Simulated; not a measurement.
# Calculated records

```
TiBi3C: relaxing a made-up structure
1.0
     4.85357    0.00000    0.00000
     0.00000    4.85357    0.00000
     0.00000    0.00000    4.85357
Bi Ti C
3 1 1
Direct
  0.50000 0.00000 0.50000
  0.00000 0.50000 0.50000
  0.50000 0.50000 0.00000
  0.00000 0.00000 0.00000
  0.50000 0.50000 0.50000
# method: DFT, PBEsol, plane-wave PAW, files of the set soft_1, scalar-relativistic, no spin, cell and ions relaxed at zero pressure; PAW set soft_1
# program: unnamed code
# settings: cutoff 420 eV, 6×6×6 k-mesh, Fermi-Dirac occupations, smearing width 0.05 eV, PAW set soft 1
# cost: 1 run, 6 s in all on 4 threads of Arm Neoverse V2, shared host (the runs of this entry)
# notes: Spin-orbit coupling is left out, which can matter for elements this heavy. The runs have no spin, and magnetism wasn’t tested.
# space group, relaxed: Pm-3m
# conventional cell: a = 4.854, b = 4.854, c = 4.854 Å; α = 90.0°, β = 90.0°, γ = 90.0°
# volume per atom: 22.87 Å³ (guess 22.09)
```

[Logs are printed without paths, hosts, clocks, repeated set-up lines and the standing remarks that a program may print on its own settings, such as how far it seeks lower states.]

[Hosts, paths, dates, database ids (printed as entryN), source tags and the programs' standing remarks are cut or masked in the printed files.]
